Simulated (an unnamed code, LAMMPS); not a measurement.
# A ladder of settings on liquid Al2O3 at 2400 K (105 atoms), part 3 of 4

One fixed geometry of liquid Al2O3 at 2400 K (105 atoms) is solved on a ladder of settings. A setting counts as converged where the r.m.s. difference of forces stays under 1 % of the r.m.s. force.

unnamed code; Kohn-Sham DFT, PBE, PAW (set soft_2), plane waves.

The cell: 42 Al and 63 O. The starting topology of bonds comes from the classical model. Only the Γ point is sampled, in a cell whose shortest periodic width is 11 Å.

So far. Step 7 (Cutoff 600 eV): Forces differ from the reference by 0.76 meV/Å r.m.s., 0.028 % of their size, well within a tolerance of 1 %; the energy by -3.4 meV/atom. Step 8 (Support functions medium): Forces differ from the reference by 1.0 meV/Å r.m.s., 0.038 % of their size, well within a tolerance of 1 %; the energy by -4.4 meV/atom. It took 2.3 min and 14 cycles; the reference's time can't be set against it, since the two runs asked for unlike analyses.

## 9. Functional HSE06

HSE06 mixes in a quarter of exact exchange at short range, which counters self-interaction, at a higher cost.

This step: Kohn-Sham DFT, HSE06, PAW (set soft_2), plane waves (unnamed code).

input.yaml reads:

```yaml
crystal:
  lattice:
    - [10.6756, 0.0, 0.0]
    - [0.0, 10.6756, 0.0]
    - [0.0, 0.0, 10.6756]
  atoms:
    [... the 105 atom lines of step 3 ...]
kpoints:
  mp_grid: { grid: [1, 1, 1] }
hamiltonian:
  xc: hse06
scf:
  occupations: { method: fermi_dirac, width: 0.207 }
output:
  forces: true
  stress: true
  populations: true
  dos:
    method: { smearing: { sigma: 0.1 } }
    de: 0.1
    projected: { site_lists: { Al: [Al], O: [O] } }
  eigenvalues: true
```

Launch:

```console
$ dft run input.yaml --threads 4 --pin off --max-ram 8192MiB --backend cpu --events-out ev --progress --plain --runs-dir out
```

Numbers of over 12 decimals in the logs are rounded to 6 here.

Output:

```text
Warning: output.stress: scf.convergence.dr2_threshold = 1e-7 eV (the SCF's general default) is looser than the 1.6e-9 eV advised for a printed stress (1e-10 eV for each atom of the cell: 105, of which 16 are counted). What an SCF threshold leaves in a stress goes as its square root, and in the free energy as the threshold itself, and one threshold admits the most on a small cell: [...]
Warning: output.stress: scf.exx.energy_threshold = 1e-6 eV is looser than the 1.6e-7 eV advised for a stress under a hybrid functional (1e-8 eV for each atom of the cell: 105, of which 16 are counted). Every SCF of the exchange loop can meet its threshold on dr2 while the loop round them stops early: [...]
[...]
exact exchange: scf.exx.singularity resolves to wigner_seitz, which cuts the screened interaction at the faces of the exchange supercell's Wigner-Seitz cell, so that each pair interacts once, at the shortest of its separations (the periodic images that this leaves out come, [...]
[...]
Crystal: 105 atoms, lattice volume = 1216.681 Å³
Basis set: ecut = 420 eV, 23847 PW (Γ), exchange–correlation on 144×144×144 points (8 copies of the dense FFT grid, shifted against one another)
Bands: 372, of which v1, the nominal top of the filled ones, is band 252 counted from 1 (251 counted from 0)
Symmetry: 1 space group operations
[...]
k-points: 1
[...]
SCF iter   1: F=—  HF=-58415.187940 eV  |F-HF|=—  |Δ(HF+E_count)|=         —  Δρ=3.59e-3  dr2=1.78e-1  ethr=1.77e-3  ⟨swp⟩=15.0  Hψ=2188  notcnv=0
[...]
SCF iter   5: F=—  HF=-58415.199808 eV  |F-HF|=—  |Δ(HF+E_count)|=   1.10e-3  Δρ=2.55e-4  dr2=6.59e-4  ethr=1.23e-7  ⟨swp⟩=4.0  Hψ=1285  notcnv=0
SCF iter   6: F=-58415.199987 eV  HF=-58415.199954 eV  |F-HF|=3.34e-5  |Δ(HF+E_count)|=   1.46e-4  Δρ=1.13e-4  dr2=9.76e-5  ethr=1.23e-7  ⟨swp⟩=4.0  Hψ=650  notcnv=0
SCF 1 stopped early in 6 iterations: F = -58415.199987 eV  dr2 = 9.76e-5
[...]
Exchange kernel: α = 0.2500, screened, ω = 0.2079 Å⁻¹, Wigner–Seitz truncation, v(0) = 935.7393 eV·Å³, q-mesh 1×1×1, nearest image of the exchange supercell L = 10.68 Å, pair-density grid 54×54×54, without the augmentation charges, whose exchange is taken in its separable form (sized by the pseudopotential files, [...]
Frozen-core exchange: fock
SCF iter   1: F=—  HF=-58423.604368 eV  |F-HF|=—  |Δ(HF+E_count)|=         —  Δρ=7.46e-3  dr2=7.56e-1  ethr=1.94e-7  ⟨swp⟩=20.0  Hψ=2370  notcnv=0
[...]
SCF iter   6: F=—  HF=-58423.545395 eV  |F-HF|=—  |Δ(HF+E_count)|=   1.40e-3  Δρ=3.58e-4  dr2=1.81e-3  ethr=1.94e-7  ⟨swp⟩=5.0  Hψ=905  notcnv=0
SCF iter   7: F=-58423.544943 eV  HF=-58423.544988 eV  |F-HF|=4.51e-5  |Δ(HF+E_count)|=   4.07e-4  Δρ=6.76e-5  dr2=5.90e-5  ethr=1.94e-7  ⟨swp⟩=4.0  Hψ=667  notcnv=0
SCF 2 stopped early in 7 iterations: F = -58423.544943 eV  dr2 = 5.90e-5
  Residual-converged pass: ⟨swp⟩=4.0  Hψ=1070  notcnv=0  max |occ|·‖R‖ = 5.0e-6 eV (tolerance 6.7e-6 eV)  dr2=5.52e-5  dr2_onsite=3.75e-6  max |Δocc| = 9.9e-11
[...]
hybrid outer 1: dexx = +2.247e-1 eV, tail = 3.22e-4 eV
[...]
Frozen-core exchange: fock
SCF iter   1: F=—  HF=-58423.543055 eV  |F-HF|=—  |Δ(HF+E_count)|=         —  Δρ=4.78e-5  dr2=2.45e-5  ethr=3.19e-7  ⟨swp⟩=18.0  Hψ=1172  notcnv=0
[...]
SCF iter   5: F=—  HF=-58423.543059 eV  |F-HF|=—  |Δ(HF+E_count)|=   1.28e-7  Δρ=2.70e-6  dr2=7.63e-8  ethr=9.09e-12  ⟨swp⟩=7.0  Hψ=1110  notcnv=0  defer=15
SCF iter   6: F=-58423.543059 eV  HF=-58423.543059 eV  |F-HF|=9.57e-9  |Δ(HF+E_count)|=   1.22e-8  Δρ=9.72e-7  dr2=1.07e-8  ethr=9.09e-12  ⟨swp⟩=7.0  Hψ=771  notcnv=0  defer=4
SCF 3 converged in 6 iterations: F = -58423.543059 eV  dr2 = 1.07e-8
[...]
hybrid outer 2: dexx = +5.728e-6 eV, tail = 5.73e-8 eV, Δε = 3.96e-3 eV (about 5.71e-5 eV left of the loop's levels), ΔF = 6.56e-3 eV/Å (tail 3.59e-4)
hybrid SCF converged: 2 outer / 13 inner (+6 warm-up), last move |dexx| = 5.73e-6 eV, tail = 5.73e-8 eV
[...]
Free energy (F): -58423.543059 eV
Frozen-core exchange: fock
[...]
Internal energy: -58423.533695 eV  (E = F + TS)
E sigma→0 (E₀):  -58423.538377 eV
Entropy (-TS):   -0.009365 eV (-0.089 meV/atom)
Fermi energy:    6.060361 eV
[...]
Σ components = -58423.543059   (vs F -58423.543059, Δ=7.28e-12)
--- Forces (eV/Å), atoms counted from 1 ---
  atom   1  Al    -0.25634523    -0.56653757     0.28967757
  atom   2  Al    -2.73432185     1.84300410     7.08338670
  atom   3  Al     8.44638542     4.24105829     1.75811831
  atom   4  Al     7.01717014     4.36896978    -4.02650592
[...]
atom 105  O     -0.01781597    -0.95419086     0.29334821
  max |Σ_I F_I| component: 1.96e-4 eV/Å
--- Stress (GPa, compression-positive) ---
       -0.081546      -1.140850       2.603776
       -1.140845       2.710057      -0.222810
        2.603766      -0.222823      -2.139432
  P = ⅓ Tr σ = 0.1630 GPa (1.630 kbar)
--- Band table (eV) ---
[...]
--- Löwdin populations: 105 sites ---
  site symbol       q [e]
     0     Al      1.6183
     1     Al      1.4537
     2     Al      1.5839
[...]
104      O      6.8207
  spilling = 0.009250 (of n_electrons = 504.000000)
```

The job ended after 4.5 min (4 threads of Arm Neoverse V2, shared host; peak memory 4 GiB; 17 min of CPU time).

The program notes that the exchange threshold is loose for the stress and the SCF threshold is loose for the stress.

Forces differ from the reference by 162 meV/Å r.m.s., 5.9 % of their size; the pressure by -5.6 GPa and the gap by +1.3 eV. It took 4.5 min and 19 cycles; the reference's time can't be set against it, since the two runs asked for unlike analyses.

The run gave:

| Property | Result |
| --- | --- |
| free energy | -58423.5431 eV |
| free energy per atom | -556.4147 eV/atom |
| SCF cycles | 19 |
| pressure | 0.163 GPa |
| r.m.s. force component | 2.737 eV/Å |
| longest force | 12.75 eV/Å |
| Fermi energy | 6.06 eV |
| gap (highest filled to lowest empty level) | 2.785 eV |
| spilling of the projection | 0.00925 |

Length of the force by element and coordination:

| element | coordination | atoms | mean length of the force (eV/Å) | spread | least | most |
| --- | --- | --- | --- | --- | --- | --- |
| Al | all | 42 | 4.59 | 2.29 | 0.686 | 9.61 |
| Al | 3 | 1 | 7.81 | 0 | 7.81 | 7.81 |
| Al | 4 | 25 | 4.53 | 2.12 | 0.686 | 9.61 |
| Al | 5 | 15 | 4.50 | 2.54 | 1.48 | 9.52 |
| Al | 6 | 1 | 4.08 | 0 | 4.08 | 4.08 |
| O | all | 63 | 3.76 | 2.41 | 0.392 | 12.7 |
| O | 2 | 13 | 3.63 | 3.07 | 0.782 | 12.2 |
| O | 3 | 42 | 3.82 | 2.00 | 0.896 | 12.7 |
| O | 4 | 8 | 3.65 | 3.06 | 0.392 | 10.3 |

Löwdin charges by element and coordination (they lack the spilled electrons, 0.044 e an atom on average):

| element | coordination | atoms | mean charge (e) | spread | least | most |
| --- | --- | --- | --- | --- | --- | --- |
| Al | all | 42 | 1.40 | 0.0409 | 1.33 | 1.55 |
| Al | 3 | 1 | 1.55 | 0 | 1.55 | 1.55 |
| Al | 4 | 25 | 1.40 | 0.027 | 1.34 | 1.45 |
| Al | 5 | 15 | 1.39 | 0.042 | 1.33 | 1.48 |
| Al | 6 | 1 | 1.35 | 0 | 1.35 | 1.35 |
| O | all | 63 | -0.860 | 0.0293 | -0.924 | -0.770 |
| O | 2 | 13 | -0.881 | 0.0304 | -0.924 | -0.837 |
| O | 3 | 42 | -0.860 | 0.0235 | -0.904 | -0.770 |
| O | 4 | 8 | -0.830 | 0.0274 | -0.881 | -0.789 |

States in the cell by windows of 1 eV, zero at the Fermi level; the larger projections on atomic orbitals stand beside the total:

```csv
from (eV),to (eV),total,O p,Al p,Al s
-14,-11,0.0,0.0,0.0,0.0
-11,-10,6.1,4.6,0.5,0.9
-10,-9,23.2,17.6,2.0,3.0
-9,-8,36.3,28.3,3.6,3.4
-8,-7,48.1,38.8,5.8,2.2
-7,-6,55.5,47.0,5.7,1.3
-6,-5,58.7,52.2,4.2,0.8
-5,-4,58.2,53.2,3.0,0.5
-4,-3,49.2,46.0,1.8,0.3
-3,-2,36.8,34.8,1.0,0.2
-2,-1,5.8,5.4,0.2,0.0
-1,1,0.0,0.0,0.0,0.0
1,2,2.0,0.1,0.2,1.1
2,3,3.9,0.8,1.4,1.1
3,4,8.9,1.7,3.3,2.2
4,5,18.6,3.2,8.0,4.0
```

Between -25 and -14 eV lie 126 more states.

The levels nearest the highest filled one (over half full), pooled over k-points and spins:

```
level less the highest filled one (eV)  occupation
                                -0.892           2
                                -0.799           2
                                 -0.74           2
                                -0.552           2
                                -0.367           2
                                     0        2.00
                                  2.78       0.003
                                  4.16           0
                                  4.27           0
                                  4.53           0
                                  4.61           0
                                  4.82           0
```

## 10. A changed input

The input is spoilt on purpose; the run shows how that looks.

This step: Kohn-Sham DFT, PBE, PAW (set soft_2), plane waves (unnamed code).

input.yaml, the sections that differ from step 9:

```yaml
hamiltonian:
  xc: pbe
scf:
  occupations: { method: fermi_dirac, width: 0.207 }
  mixing: { algorithm: broyden, beta: 1.0, ndim: 1, preconditioner: none }
  max_iter: 80
output:
  forces: true
# crystal, kpoints: as in step 9
```

Output:

```text
band count auto-derived: 372 (N_el = 504.0; filled up to band 252; 357 by the electrons, moments and atoms)
Engine: dft, aarch64-unknown-linux-gnu
Pseudopotentials: kind: paw
Pseudopotential: Al, paw, valence charge 3, recommended cutoff 420 eV (normal), Al.paw
Pseudopotential: O, paw, valence charge 6, recommended cutoff 420 eV (normal), O.paw
[... 5 lines on functional and potentials left out ...]
Crystal: 105 atoms, lattice volume = 1216.681 Å³
Basis set: ecut = 420 eV, 23847 PW (Γ), exchange–correlation on 144×144×144 points (8 copies of the dense FFT grid, shifted against one another)
Bands: 372, of which v1, the nominal top of the filled ones, is band 252 counted from 1 (251 counted from 0)
Symmetry: 1 space group operations
Space group: P1 (ITA 1), of the structure as read, at distance tolerance 1.1e-4 Å
k-points: 1
[... 5 lines on functional and potentials left out ...]
Initial density: superposition of atomic densities (neutral atoms: chi_scale 0, normalization atom), corrected by the library's trained network
Initial wavefunctions: pseudopotential atomic-orbital guess
Functional: x = pbe(κ = 0.804, μ = 0.219515), c = pbe(β = 0.066725)
SCF iter   1: F=—  HF=-58415.277038 eV  |F-HF|=—  |Δ(HF+E_count)|=         —  Δρ=3.46e-3  dr2=1.69e-1  ethr=1.77e-3  ⟨swp⟩=5.0  Hψ=1584  notcnv=0  defer=51
SCF iter   2: F=—  HF=-58415.449633 eV  |F-HF|=—  |Δ(HF+E_count)|=   1.73e-1  Δρ=6.67e-3  dr2=7.23e-1  ethr=3.36e-5  ⟨swp⟩=2.0  Hψ=680  notcnv=0  defer=51  κ⁻¹=1.0e0(r=1)
SCF iter   3: F=—  HF=-58415.273165 eV  |F-HF|=—  |Δ(HF+E_count)|=   1.76e-1  Δρ=1.88e-3  dr2=4.34e-2  ethr=3.36e-5  ⟨swp⟩=2.0  Hψ=555  notcnv=0  defer=51  κ⁻¹=1.0e0(r=1)
SCF iter   4: F=—  HF=-58415.309424 eV  |F-HF|=—  |Δ(HF+E_count)|=   3.63e-2  Δρ=4.28e-3  dr2=2.74e-1  ethr=8.62e-6  ⟨swp⟩=3.0  Hψ=632  notcnv=0  defer=51  κ⁻¹=1.0e0(r=1)
SCF iter   5: F=—  HF=-58415.281757 eV  |F-HF|=—  |Δ(HF+E_count)|=   2.77e-2  Δρ=2.53e-3  dr2=7.75e-2  ethr=8.62e-6  ⟨swp⟩=3.0  Hψ=746  notcnv=0  defer=51  κ⁻¹=1.0e0(r=1)
SCF iter   6: F=—  HF=-58415.347941 eV  |F-HF|=—  |Δ(HF+E_count)|=   6.62e-2  Δρ=5.49e-3  dr2=3.72e-1  ethr=8.62e-6  ⟨swp⟩=3.0  Hψ=683  notcnv=0  defer=51  κ⁻¹=1.0e0(r=1)
SCF iter   7: F=—  HF=-58415.361686 eV  |F-HF|=—  |Δ(HF+E_count)|=   1.37e-2  Δρ=6.71e-3  dr2=7.25e-1  ethr=8.62e-6  ⟨swp⟩=4.0  Hψ=745  notcnv=0  defer=51  κ⁻¹=1.0e0(r=1)
SCF iter   8: F=—  HF=-58415.616315 eV  |F-HF|=—  |Δ(HF+E_count)|=   2.55e-1  Δρ=1.11e-2  dr2=1.58e0  ethr=8.62e-6  ⟨swp⟩=4.0  Hψ=892  notcnv=0  defer=52  κ⁻¹=1.0e0(r=1)
SCF iter   9: F=—  HF=-58415.848492 eV  |F-HF|=—  |Δ(HF+E_count)|=   2.32e-1  Δρ=1.38e-2  dr2=2.54e0  ethr=8.62e-6  ⟨swp⟩=3.0  Hψ=938  notcnv=0  defer=57  κ⁻¹=1.0e0(r=1)
[...]
SCF iter  14: F=—  HF=-58629.952390 eV  |F-HF|=—  |Δ(HF+E_count)|=    1.81e2  Δρ=2.07e-1  dr2=1.42e3  ethr=8.62e-6  ⟨swp⟩=9.0  Hψ=2353  notcnv=0  defer=38  κ⁻¹=1.0e0(r=1)
SCF iter  15: F=—  HF=-58983.661223 eV  |F-HF|=—  |Δ(HF+E_count)|=    3.54e2  Δρ=3.28e-1  dr2=6.30e3  ethr=8.62e-6  ⟨swp⟩=19.0  Hψ=4405  notcnv=0  defer=35  κ⁻¹=1.0e0(r=1)
SCF iter  16: F=—  HF=-62448.886157 eV  |F-HF|=—  |Δ(HF+E_count)|=    3.47e3  Δρ=6.43e-1  dr2=3.26e4  ethr=8.62e-6  ⟨swp⟩=46.0  Hψ=15394  notcnv=2  defer=57  κ⁻¹=1.0e0(r=1)
SCF iter  17: F=—  HF=-81931.727086 eV  |F-HF|=—  |Δ(HF+E_count)|=    1.95e4  Δρ=1.21e0  dr2=1.79e5  ethr=8.62e-6  ⟨swp⟩=46.0  Hψ=21195  notcnv=128  defer=92  κ⁻¹=1.0e0(r=1)
```

Elapsed: 63 s, on 4 threads; peak memory 1.4 GiB.

Residual by cycle:

cycle, log10 residual and a bar from the least value:
```
        1       -0.8 ##
        2       -0.1 #####
        4       -0.6 ###
        5       -1.1 
        7       -0.1 #####
        8        0.2 ######
       10        1.7 #############
       11        1.3 ############
       13        2.5 #################
       14        3.2 ####################
       16        4.5 ###########################
       17        5.3 ##############################
```

The run was cut off at its time limit.

After 17 cycles the residual stands at 1.8e5.

The change made on purpose: scf.mixing.algorithm = "broyden", scf.mixing.beta = 1.0, scf.mixing.ndim = 1 and scf.mixing.preconditioner = "none".

## 11. All settings compared

Differences are against the plane-wave reference (Kohn-Sham DFT, PBE, PAW (set soft_2), plane waves), whose r.m.s. force component is 2.74 eV/Å. Energies are set beside the reference only for runs with its functional, potentials and electron count. The program adds a Pulay correction for the finite basis to its stress, so pressure follows the cutoff otherwise than in a code without one. Times are for 4 threads of Arm Neoverse V2, shared host. The reference's time includes ELF and grids, which some other runs skip.

```csv
run,"Δ force, r.m.s. (meV/Å)",share of r.m.s. force (%),Δ energy (meV/atom),Δ pressure (GPa),Δ gap (eV),cycles,time,host memory (GiB)
reference,-,-,-,-,-,10,19 s,1.5
support functions low,1.03,0.0378,-4.39,7.0e-4,-2.0e-4,13,2.2 min,2.8
functional LDA,169,6.17,-,-8.22,-0.0516,11,17 s,1.4
functional BLYP,64.6,2.36,-,2.07,0.0667,11,18 s,1.5
cutoff 600 eV,0.762,0.0279,-3.42,3.0e-4,5.0e-4,10,26 s,2.4
support functions medium,1.05,0.0382,-4.40,0.001,0,14,2.3 min,2.8
functional HSE06,162,5.92,-,-5.56,1.32,19,4.5 min,4.0
```

## 12. The reference in detail

With the settings judged, the reference run is read for its physics.

Neighbours are counted within 2.49 Å (O-Al).

Length of the force by element and coordination:

| element | coordination | atoms | mean length of the force (eV/Å) | spread | least | most |
| --- | --- | --- | --- | --- | --- | --- |
| Al | all | 42 | 4.53 | 2.34 | 0.600 | 9.80 |
| Al | 3 | 1 | 7.82 | 0 | 7.82 | 7.82 |
| Al | 4 | 25 | 4.49 | 2.17 | 0.600 | 9.80 |
| Al | 5 | 15 | 4.43 | 2.59 | 1.31 | 9.62 |
| Al | 6 | 1 | 3.80 | 0 | 3.80 | 3.80 |
| O | all | 63 | 3.74 | 2.47 | 0.414 | 12.8 |
| O | 2 | 13 | 3.61 | 3.21 | 0.745 | 12.4 |
| O | 3 | 42 | 3.80 | 2.03 | 0.996 | 12.8 |
| O | 4 | 8 | 3.64 | 3.13 | 0.414 | 10.4 |

Löwdin charges by element and coordination (they lack the spilled electrons, 0.042 e an atom on average):

```csv
element,coordination,atoms,mean charge (e),spread,least,most
Al,all,42,1.34,0.0409,1.27,1.49
Al,3,1,1.49,0,1.49,1.49
Al,4,25,1.34,0.0294,1.28,1.39
Al,5,15,1.33,0.0398,1.27,1.42
Al,6,1,1.29,0,1.29,1.29
O,all,63,-0.824,0.0303,-0.886,-0.726
O,2,13,-0.838,0.0343,-0.886,-0.789
O,3,42,-0.826,0.0255,-0.877,-0.726
O,4,8,-0.795,0.0282,-0.848,-0.757
```

States in the cell by windows of 1 eV, zero at the Fermi level; the larger projections on atomic orbitals stand beside the total:

```
from (eV)  to (eV)  total   O p  Al p  Al s   O s
      -18      -17   21.8   0.2   2.9   0.8  17.9
      -17      -16    6.1   0.0   0.8   0.2   5.1
      -16      -15    0.3   0.0   0.0   0.0   0.2
      -15      -10    0.0   0.0   0.0   0.0   0.0
      -10       -9    4.1   3.1   0.3   0.6   0.1
       -9       -8   20.8  15.5   1.8   2.9   0.5
       -8       -7   35.7  27.2   3.6   3.9   0.8
       -7       -6   49.6  39.4   6.1   2.7   1.0
       -6       -5   58.0  48.6   6.4   1.5   1.0
       -5       -4   62.5  55.2   4.8   0.9   0.8
       -4       -3   60.1  54.9   3.2   0.5   0.7
       -3       -2   51.3  47.9   1.9   0.3   0.5
       -2       -1   33.0  31.2   1.0   0.2   0.3
       -1        0    2.8   2.7   0.1   0.0   0.0
        0        1    2.0   0.2   0.2   1.1   0.5
        1        2    1.3   0.3   0.4   0.3   0.2
        2        3   10.3   2.2   3.6   2.6   1.4
        3        4   17.8   3.6   7.0   4.1   2.0
        4        5   24.8   4.2  11.0   5.6   2.3
```

Between -23 and -18 eV lie 98 more states.

The levels nearest the highest filled one (over half full), pooled over k-points and spins:

```csv
level less the highest filled one (eV),occupation
-0.686,2.00
-0.654,2.00
-0.592,2.00
-0.471,2.00
-0.224,1.99
0,1.96
1.47,0.074
2.80,0
2.90,0
3.15,0
3.21,0
3.42,0
```

Electrostatic potential energy in the ac plane at fractional y = 0.229, with atoms of Al and O within 0.2 Å of it. With pseudopotentials it is smooth inside the atoms' cores, unlike the true potential.

Ten even steps from '0' (-31 eV) to '9' (11 eV), each cell a mean:
```
999998788999999999985454578999
999975556899999999974576478999
999865654689999999985455579999
964565654688899999997656789999
700055556788889965799888899999
720288864478889831499988999998
877899930028889965798888889888
889999940038999999997666785478
889999875589999999986445740017
999998655568999999986556750038
999997557557899999988777897789
999997556557888778877899999999
999999755678886445656899999999
999999988899864665578999999999
999999999999864675589999999999
888899999999975455789999999999
877668999999988778899998767788
885002799999899899999986444578
885000677873258999999975465468
998644445620017899999985455578
999875454551148889999987621589
999985444578888899999998600179
999987656789998999888988710289
999998888899999999877766777899
```
Columns run along a (10.7 Å; values clipped at the 3rd and 97th percentile), rows up along c (10.7 Å). Atoms in or near the plane, at fractional coordinates: Al at (0.53, 0.40), Al at (0.27, 0.54), Al at (0.74, 0.92), O at (0.29, 0.70), O at (0.87, 0.08), O at (0.14, 0.24), O at (0.40, 0.17), O at (0.07, 0.79), O at (0.90, 0.62).

Valence density in the ac plane at fractional y = 0.229, with atoms of Al and O within 0.2 Å of it. It is the smooth field of the valence electrons, not physical close to the nuclei.

Ten steps, logarithmic in the rise over the least value, from '0' (0.0 e/Å³) to '9' (6.4 e/Å³), each cell a mean:
```
000123333210000012344311222210
001122222210000001122111221000
233332112210000011111112221000
467753112211001233322122221112
699964234432112467642112221113
589853357753223588742111111113
456532479975222467642111223333
222212479974211234322222356764
211001356653100011111123479985
200001223321000000112222469984
100112111111100001233322246652
001222211122221113455421112210
012233222233332124566421000000
011222212223332113455310000000
011111111112222112332110001000
112222100000111223432100122211
124565310001111234442111233321
236898521134432223432111233321
136998632368864212221111112221
124676422479985211110011233321
001333212468874211111113577642
000112111345542112333223699852
000122222222211123555323589852
000123332210000013555423456531
```
Columns run along a (10.7 Å), rows up along c (10.7 Å). Atoms in or near the plane, at fractional coordinates: Al at (0.53, 0.40), Al at (0.27, 0.54), Al at (0.74, 0.92), O at (0.29, 0.70), O at (0.87, 0.08), O at (0.14, 0.24), O at (0.40, 0.17), O at (0.07, 0.79), O at (0.90, 0.62).

Mean Löwdin charges: Al +1.34, O -0.82 e (they miss 0.88 % of the electrons, so they add up to more than the cell's charge). The largest share in the top eV of filled states is O p (96 % of the projected weight), and in the lowest eV of empty states Al s (57 % of the projected weight).

[end of part 3 of 4]

[Logs are printed without paths, hosts, clocks, repeated set-up lines and the standing remarks that a program may print on its own settings, such as how far it seeks lower states.]

[Hosts, paths, dates, database ids (printed as entryN), source tags and the programs' standing remarks are cut or masked in the printed files.]
